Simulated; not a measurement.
# Simulated STM of W(110)-(rectangular two-atom cell)-Bi, hollow site, part 2 of 2

What would an STM show on W(110)-(rectangular two-atom cell)-Bi, hollow site at several biases?

Plane-wave DFT, PBEsol, built-in PAW (the session's first sound run).

So far, work function, upper face (eV): step 2 (relaxing the slab) 4.11.

## (3) Band densities for the images (continued)

Band density in the ca plane at fractional y = 0.000, with atoms of W and Bi within 0.2 Å of it.

Values in Å⁻³, 7 rows by 16 columns, each cell a mean:
```
0.18 0.06 0.02 0.03 0.09 0.06 0.04 0.03 0.03 0.03 0.04 0.01 0.00 0.00 0.00 0.00
0.08 0.03 0.04 0.03 0.04 0.03 0.04 0.05 0.06 0.07 0.03 0.00 0.00 0.00 0.00 0.00
0.06 0.04 0.08 0.05 0.03 0.03 0.10 0.11 0.06 0.03 0.01 0.00 0.00 0.00 0.00 0.00
0.06 0.06 0.10 0.09 0.02 0.03 0.17 0.17 0.06 0.02 0.01 0.00 0.00 0.00 0.00 0.00
0.06 0.03 0.07 0.04 0.03 0.03 0.07 0.09 0.06 0.04 0.01 0.00 0.00 0.00 0.00 0.00
0.10 0.03 0.03 0.03 0.05 0.04 0.04 0.05 0.05 0.06 0.03 0.00 0.00 0.00 0.00 0.00
0.18 0.07 0.02 0.04 0.10 0.08 0.04 0.03 0.03 0.03 0.04 0.01 0.00 0.00 0.00 0.00
```
Columns run along c (16.0 Å, from fractional 0.32 to 0.92 of the cell), rows up along a (4.5 Å). Atoms in or near the plane, at fractional coordinates: W at (0.32, 0.00), W at (0.41, 0.50), W at (0.49, 0.00), W at (0.57, 0.50), Bi at (0.66, 0.00).

By hand: a state at energy E under a flat barrier decays with κ = 0.512 √(barrier in eV) Å⁻¹. For the window at +0.2 V the mean barrier is 4.12 − (+0.10) = 4.02 eV, so κ = 1.03 Å⁻¹ for states at the zone centre; the fit gives 1.05 Å⁻¹. It is larger, as for states with momentum along the surface, which decay faster.

Over the biases and setpoints the corrugation runs from 0.098 to 0.84 Å.

## (4) Another functional: hamiltonian.xc = "lda"

This step: plane-wave DFT, LDA, built-in PAW; Tersoff-Hamann images, but for the change named below.

The geometry is kept and the functional is LDA; other changes against the main runs: but for the change named below files.

The input, input.yaml:

```yaml
crystal:
  lattice:
    - [4.4689148571, 0.0, 0.0]
    - [0.0, 3.16, 0.0]
    - [0.0, 0.0, 26.475687073]
  atoms:
    - { symbol: W, position: [0.0, 0.0, 0.3210492697] }
    - { symbol: W, position: [0.5, 0.5, 0.3210492697] }
    - { symbol: W, position: [0.0, 0.5, 0.4054458492] }
    - { symbol: W, position: [0.5, 0.0, 0.4054458492] }
    - { symbol: W, position: [-0.0004629205, 0.0, 0.4886759577] }
    - { symbol: W, position: [0.4995287808, 0.5, 0.4900563686] }
    - { symbol: W, position: [-0.0008115251, 0.5, 0.5706184047] }
    - { symbol: W, position: [0.4992188754, 0.0, 0.5739778218] }
    - { symbol: Bi, position: [0.9992351224, 0.0, 0.6603552527] }
kpoints:
  mp_grid: { grid: [14, 20, 1] }
hamiltonian:
  xc: lda
scf:
  occupations: { method: fermi_dirac, width: 0.05 }
  convergence: { dr2_threshold: 1.0e-09 }
  n_extra_bands: 20
efield:
  axis: 3
  dipole_correction: true
  ramp_position: 0.97
  ramp_width: 0.06
output:
  band_densities: [{ e_range: [-0.7, 0] }, { e_range: [0, 0.7] }]
  write_potential: true
  write_density: true
  volumetric_format: npy
```

Launch:

```bash
$ dft run input.yaml --threads 4 --pin off --max-ram 6144MiB --backend cpu --events-out ev --progress --plain --runs-dir out
```

It took 2.1 min on 4 threads of Arm Neoverse V1, shared host; peak memory 2.9 GiB.

This step gave:

* energy at zero smearing: -93119.7577 eV
* work function, upper face: 4.337 eV
* work function, lower face: 5.148 eV
* dipole along the normal: 0.06332 e·Å
* decay constant at -0.7 V: 1.228 Å⁻¹
* decay constant at +0.7 V: 1.102 Å⁻¹
* step between the vacuum levels: -0.8114 eV

Tip height over the top atom over a1 and a2. Constant current at the density 1.040e-04 e/Å^3, sample bias -0.7 V.

Values in Å, 12 rows by 16 columns, each cell a mean:
```
3.26 3.25 3.21 3.14 3.06 2.96 2.85 2.77 2.75 2.80 2.90 3.01 3.10 3.18 3.23 3.26
3.24 3.22 3.18 3.11 3.03 2.93 2.82 2.74 2.72 2.77 2.87 2.98 3.07 3.15 3.20 3.23
3.19 3.17 3.13 3.07 2.98 2.87 2.77 2.68 2.66 2.72 2.82 2.93 3.02 3.10 3.15 3.18
3.13 3.11 3.07 3.00 2.91 2.80 2.69 2.61 2.59 2.65 2.75 2.86 2.96 3.04 3.09 3.12
3.07 3.05 3.01 2.94 2.84 2.73 2.62 2.54 2.52 2.57 2.68 2.79 2.89 2.97 3.03 3.07
3.04 3.02 2.97 2.90 2.81 2.69 2.58 2.49 2.47 2.53 2.63 2.75 2.85 2.94 3.00 3.03
3.05 3.03 2.98 2.91 2.82 2.71 2.60 2.51 2.49 2.55 2.65 2.76 2.87 2.95 3.01 3.04
3.10 3.08 3.04 2.97 2.88 2.77 2.66 2.57 2.55 2.61 2.71 2.82 2.92 3.00 3.06 3.09
3.16 3.14 3.10 3.03 2.95 2.84 2.73 2.65 2.63 2.68 2.78 2.89 2.99 3.07 3.13 3.16
3.22 3.20 3.16 3.09 3.01 2.90 2.80 2.71 2.69 2.75 2.85 2.95 3.05 3.13 3.18 3.21
3.25 3.24 3.19 3.13 3.05 2.94 2.84 2.76 2.74 2.79 2.89 3.00 3.09 3.16 3.22 3.25
3.27 3.25 3.21 3.15 3.06 2.96 2.86 2.78 2.76 2.81 2.91 3.01 3.11 3.18 3.23 3.26
```
Columns: a1 from 0 to 0.967; rows upwards: a2 from 0 to 0.958.

Tip height over the top atom over a1 and a2. Constant current at the density 6.618e-05 e/Å^3, sample bias +0.7 V.

Values in Å, 12 rows by 16 columns, each cell a mean:
```
3.12 3.11 3.09 3.06 3.02 2.98 2.94 2.91 2.90 2.92 2.95 3.00 3.04 3.07 3.10 3.11
3.11 3.10 3.08 3.05 3.01 2.97 2.93 2.90 2.89 2.91 2.94 2.99 3.03 3.06 3.09 3.10
3.10 3.09 3.06 3.03 2.99 2.95 2.91 2.88 2.87 2.89 2.93 2.97 3.01 3.05 3.08 3.09
3.08 3.07 3.05 3.02 2.98 2.93 2.89 2.86 2.86 2.87 2.91 2.95 3.00 3.03 3.06 3.08
3.07 3.06 3.04 3.00 2.96 2.92 2.87 2.85 2.84 2.86 2.89 2.94 2.98 3.02 3.05 3.06
3.06 3.05 3.03 2.99 2.95 2.91 2.87 2.84 2.83 2.85 2.88 2.93 2.97 3.01 3.04 3.06
3.06 3.05 3.03 3.00 2.96 2.91 2.87 2.84 2.84 2.85 2.89 2.93 2.98 3.01 3.04 3.06
3.07 3.06 3.04 3.01 2.97 2.92 2.88 2.85 2.85 2.86 2.90 2.94 2.99 3.03 3.05 3.07
3.09 3.08 3.06 3.02 2.98 2.94 2.90 2.87 2.87 2.88 2.92 2.96 3.00 3.04 3.07 3.08
3.10 3.09 3.07 3.04 3.00 2.96 2.92 2.89 2.88 2.90 2.94 2.98 3.02 3.06 3.08 3.10
3.11 3.10 3.08 3.05 3.01 2.97 2.93 2.90 2.90 2.91 2.95 2.99 3.03 3.07 3.09 3.11
3.12 3.11 3.09 3.06 3.02 2.98 2.94 2.91 2.90 2.92 2.96 3.00 3.04 3.07 3.10 3.11
```
Columns: a1 from 0 to 0.967; rows upwards: a2 from 0 to 0.958.

The work function comes to 4.34 eV, +0.21 eV from the first level.

## (5) Another functional: hamiltonian.xc = "pbe"

This step: plane-wave DFT, PBE, built-in PAW; Tersoff-Hamann images, but for the change named below.

The geometry is kept and the functional is PBE; other changes against the main runs: but for the change named below files.

Changes to input.yaml since step 4:

```diff
@@ -18,3 +18,3 @@
 hamiltonian:
-  xc: lda
+  xc: pbe
 scf:
```

Wall time 2.2 min (4 threads); peak memory 2.9 GiB.

Numbers from this step:

```yaml
energy_at_zero_smearing: -95470.8880 eV
work_function_upper_face: 4.044 eV
work_function_lower_face: 4.883 eV
dipole_along_the_normal: 0.06551 e·Å
decay_constant_at_minus_0p7_v: 1.188 Å⁻¹
decay_constant_at_plus_0p7_v: 1.054 Å⁻¹
step_between_the_vacuum_levels: -0.8394 eV
```

Tip height over the top atom over a1 and a2. Constant current at the density 1.064e-04 e/Å^3, sample bias -0.7 V.

Values in Å, 12 rows by 16 columns, each cell a mean:
```
3.27 3.26 3.21 3.15 3.06 2.96 2.85 2.76 2.74 2.80 2.90 3.01 3.11 3.19 3.24 3.27
3.25 3.23 3.19 3.12 3.03 2.93 2.82 2.73 2.71 2.77 2.87 2.98 3.08 3.16 3.21 3.24
3.20 3.18 3.14 3.07 2.98 2.87 2.76 2.67 2.65 2.71 2.81 2.93 3.03 3.10 3.16 3.19
3.13 3.11 3.07 3.00 2.91 2.80 2.68 2.59 2.57 2.63 2.74 2.85 2.96 3.04 3.09 3.13
3.07 3.05 3.00 2.93 2.83 2.72 2.60 2.51 2.48 2.55 2.66 2.78 2.88 2.97 3.03 3.06
3.03 3.01 2.96 2.89 2.79 2.67 2.55 2.46 2.43 2.50 2.61 2.73 2.84 2.93 2.99 3.02
3.05 3.02 2.98 2.90 2.81 2.69 2.57 2.47 2.45 2.52 2.63 2.75 2.86 2.94 3.00 3.04
3.10 3.08 3.03 2.96 2.87 2.76 2.64 2.55 2.52 2.59 2.70 2.81 2.92 3.00 3.06 3.09
3.17 3.15 3.10 3.04 2.94 2.84 2.72 2.63 2.61 2.67 2.78 2.89 2.99 3.07 3.13 3.16
3.22 3.21 3.16 3.10 3.01 2.90 2.79 2.70 2.68 2.74 2.84 2.96 3.06 3.13 3.19 3.22
3.26 3.24 3.20 3.14 3.05 2.95 2.84 2.75 2.73 2.79 2.89 3.00 3.10 3.17 3.23 3.26
3.28 3.26 3.22 3.16 3.07 2.97 2.86 2.77 2.75 2.81 2.91 3.02 3.12 3.19 3.24 3.27
```
Columns: a1 from 0 to 0.967; rows upwards: a2 from 0 to 0.958.

Tip height over the top atom over a1 and a2. Constant current at the density 6.716e-05 e/Å^3, sample bias +0.7 V.

Ten even steps from '0' (2.80 Å) to '9' (3.13 Å):
```
999998876554332223345567889999
999998876554332223345567889999
999988776544322222344567788999
999988766543322222334566788999
999887765543221112234556778899
988887765443211111234456778888
888877665432211111223456677888
888777654432110001123445677788
887776654332100000123345667778
877776554321100000122345567777
777766554321100000112345566777
777766554321100000112345566777
777766554321100000112345566777
877776554321100000122345567777
887776654332100000123345667778
888777654432110001123445677788
888877665432211111223456677888
988887765443211111234456778888
999887765543221112234556778899
999988766543322222334566788999
999988776544322222344567788999
999998876554332223345567889999
999998876554332223345567889999
999998876654332223345667889999
```
Columns: a1 from 0 to 0.967; rows upwards: a2 from 0 to 0.958.

The work function comes to 4.04 eV, -0.08 eV from the first level.

## (6) Varying the input

This step: plane-wave DFT, PBEsol, built-in PAW; Tersoff-Hamann images.

A run with a changed input: it repeats the earlier run that gave the images with kpoints.mp_grid.grid from [14, 20, 1] to [4, 5, 1]; its output block differs too.

Changes to input.yaml since step 5:

```diff
@@ -16,5 +16,5 @@
 kpoints:
-  mp_grid: { grid: [14, 20, 1] }
+  mp_grid: { grid: [4, 5, 1] }
 hamiltonian:
-  xc: pbe
+  xc: pbesol
 scf:
```

Run time: 12 s. Hardware: 4 threads; peak memory 0.99 GiB; 47 s of CPU time.

| quantity | this run | earlier run | difference |
| --- | --- | --- | --- |
| work function, upper face (eV) | 4.125 | 4.125 | -3.8e-4 |
| work function, lower face (eV) | 4.850 | 4.987 | -0.14 |
| dipole along the normal (e·Å) | 0.05661 | 0.06724 | -0.011 |
| decay constant at -0.7 V (Å⁻¹) | 1.194 | 1.203 | -0.0087 |
| corrugation at -0.7 V, setpoint from 3 Å (Å) | 0.8621 | 0.8410 | 0.021 |
| decay constant at +0.7 V (Å⁻¹) | 1.061 | 1.071 | -0.0094 |
| corrugation at +0.7 V, setpoint from 3 Å (Å) | 0.5319 | 0.3340 | 0.20 |

What moves beyond 0.01 in its unit (for the dipole 0.5 % and 5e-5 e·Å, for corrugations under 0.1 Å a tenth of their size): dipole along the normal (-0.0106 e·Å), corrugation at +0.7 V, setpoint from 3 Å (+0.198 Å), work function, lower face (-0.137 eV) and corrugation at -0.7 V, setpoint from 3 Å (+0.021 Å).

The change shows in the results, which are not taken further.

## (7) A changed input

This step: plane-wave DFT, PBEsol, built-in PAW; Tersoff-Hamann images, but for the change named below.

Another changed input: it repeats the earlier run that gave the images with scf.mixing.algorithm to anderson, scf.mixing.beta to 0.5, scf.mixing.ndim to 8 and magnetization to spin_polarized: true; its output block differs too.

Changes to input.yaml since step 6:

```diff
@@ -16,3 +16,3 @@
 kpoints:
-  mp_grid: { grid: [4, 5, 1] }
+  mp_grid: { grid: [14, 20, 1] }
 hamiltonian:
@@ -23,2 +23,3 @@
   n_extra_bands: 20
+  mixing: { algorithm: anderson, beta: 0.5, ndim: 8 }
 efield:
@@ -33 +34,3 @@
   volumetric_format: npy
+magnetization:
+  spin_polarized: true
```

Run time: 3 min. Hardware: 4 threads; peak memory 4.6 GiB.

This step gave:

```
energy at zero smearing                                 : -94289.8838 eV
work function, upper face                               : 4.125 eV
work function, lower face                               : 4.987 eV
dipole along the normal                                 : 0.06727 e·Å
decay constant at -0.7 V                                : 1.203 Å⁻¹
corrugation at -0.7 V, setpoint from 3 Å, polarised tip : 0.8410 Å
decay constant at +0.7 V                                : 1.071 Å⁻¹
corrugation at +0.7 V, setpoint from 3 Å, polarised tip : 0.3340 Å
step between the vacuum levels                          : -0.8620 eV
```

Tip height over the top atom over a1 and a2. Constant current at the density 9.828e-05 e/Å^3, sample bias -0.7 V.

Values in Å, 12 rows by 16 columns, each cell a mean:
```
3.27 3.25 3.21 3.15 3.06 2.96 2.85 2.76 2.74 2.80 2.90 3.01 3.11 3.18 3.24 3.27
3.24 3.23 3.18 3.12 3.03 2.93 2.82 2.73 2.71 2.77 2.87 2.98 3.08 3.15 3.21 3.24
3.20 3.18 3.13 3.07 2.98 2.87 2.76 2.67 2.65 2.71 2.81 2.93 3.02 3.10 3.16 3.19
3.13 3.11 3.07 3.00 2.91 2.80 2.68 2.60 2.57 2.63 2.74 2.85 2.96 3.04 3.09 3.13
3.07 3.05 3.00 2.93 2.84 2.72 2.61 2.52 2.50 2.56 2.66 2.78 2.89 2.97 3.03 3.06
3.03 3.01 2.96 2.89 2.79 2.68 2.56 2.47 2.45 2.51 2.62 2.74 2.84 2.93 2.99 3.02
3.04 3.02 2.98 2.90 2.81 2.69 2.58 2.49 2.47 2.53 2.63 2.75 2.86 2.94 3.00 3.04
3.10 3.08 3.03 2.96 2.87 2.76 2.64 2.55 2.53 2.59 2.70 2.82 2.92 3.00 3.06 3.09
3.17 3.15 3.10 3.03 2.94 2.84 2.72 2.64 2.61 2.67 2.78 2.89 2.99 3.07 3.13 3.16
3.22 3.20 3.16 3.10 3.01 2.90 2.79 2.70 2.68 2.74 2.85 2.96 3.05 3.13 3.18 3.22
3.26 3.24 3.20 3.14 3.05 2.95 2.84 2.75 2.73 2.79 2.89 3.00 3.10 3.17 3.22 3.25
3.28 3.26 3.22 3.15 3.07 2.97 2.86 2.77 2.75 2.81 2.91 3.02 3.11 3.19 3.24 3.27
```
Columns: a1 from 0 to 0.967; rows upwards: a2 from 0 to 0.958.

Tip height over the top atom over a1 and a2. Constant current at the density 6.152e-05 e/Å^3, sample bias +0.7 V.

Ten even steps from '0' (2.80 Å) to '9' (3.13 Å):
```
999998876554332223345567889999
999998776544322222344567789999
999988776544322222344567788999
999988766543322222334566788999
999887765543221112234556778899
988887765433211111233456778888
888877655432211111223455677888
888777654432110001123445677788
887776654322100000122345667778
877776554321100000112345567777
777766554321100000112345566777
777766544321100000112344566777
777766554321100000112345566777
877776554321100000112345567777
887776654322100000122345667778
888777654432110001123445677788
888877655432211111223455677888
988887765433211111233456778888
999887765543221112234556778899
999988766543322222334566788999
999988776544322222344567788999
999998776544322222344567789999
999998876554332223345567889999
999998876554332223345567889999
```
Columns: a1 from 0 to 0.967; rows upwards: a2 from 0 to 0.958.

| quantity | this run | earlier run | difference |
| --- | --- | --- | --- |
| work function, upper face (eV) | 4.125 | 4.125 | -2.0e-4 |
| work function, lower face (eV) | 4.987 | 4.987 | 2.2e-4 |
| dipole along the normal (e·Å) | 0.06727 | 0.06724 | 3.3e-5 |
| decay constant at -0.7 V (Å⁻¹) | 1.203 | 1.203 | 2.4e-6 |
| corrugation at -0.7 V, setpoint from 3 Å (Å) | 0.8410 | 0.8410 | 1.5e-6 |
| decay constant at +0.7 V (Å⁻¹) | 1.071 | 1.071 | 1.6e-5 |
| corrugation at +0.7 V, setpoint from 3 Å (Å) | 0.3340 | 0.3340 | -3.6e-6 |

Nothing in the table moves by 0.01 in its unit (for the dipole 0.5 % and 5e-5 e·Å). The run took 15 SCF cycles against 14.

## (8) Outcome

```
work function                                                         : 4.12 eV
filled states, sample bias -0.2 V, setpoint the mean density at 3 Å   : corrugation 0.81 Å, highest over Bi
filled states, sample bias -0.2 V, setpoint the mean density at 4.5 Å : corrugation 0.36 Å, highest over Bi
filled states, sample bias -0.7 V, setpoint the mean density at 3 Å   : corrugation 0.84 Å, highest over Bi
filled states, sample bias -0.7 V, setpoint the mean density at 4.5 Å : corrugation 0.39 Å, highest over Bi
filled states, sample bias -1.5 V, setpoint the mean density at 3 Å   : corrugation 0.73 Å, highest over Bi
filled states, sample bias -1.5 V, setpoint the mean density at 4.5 Å : corrugation 0.32 Å, highest over Bi
empty states, sample bias +0.2 V, setpoint the mean density at 3 Å    : corrugation 0.30 Å, highest over Bi
empty states, sample bias +0.2 V, setpoint the mean density at 4.5 Å  : corrugation 0.098 Å, highest over Bi
empty states, sample bias +0.7 V, setpoint the mean density at 3 Å    : corrugation 0.33 Å, highest over Bi
empty states, sample bias +0.7 V, setpoint the mean density at 4.5 Å  : corrugation 0.12 Å, highest over Bi
empty states, sample bias +1.5 V, setpoint the mean density at 3 Å    : corrugation 0.34 Å, highest over Bi
empty states, sample bias +1.5 V, setpoint the mean density at 4.5 Å  : corrugation 0.12 Å, highest over Bi
```

The bright spots lie over Bi in the filled states and over Bi in the empty states, with corrugations from 0.098 to 0.84 Å. Between 3 and 5 Å the density falls as exp(−2κz) with κ from 1.00 to 1.22 Å⁻¹, so the current drops by a factor of 7.3 to 12 per ångström. The Tersoff-Hamann model takes an s-wave tip and leaves out forces between tip and sample. The in-plane cell was held at the value typed in, not relaxed. Spin-orbit coupling is left out, which matters for the bands of elements this heavy.

[Logs are printed without paths, hosts, clocks, repeated set-up lines and the standing remarks that a program may print on its own settings, such as how far it seeks lower states.]

[Hosts, paths, dates, database ids (printed as entryN), source tags and the programs' standing remarks are cut or masked in the printed files.]
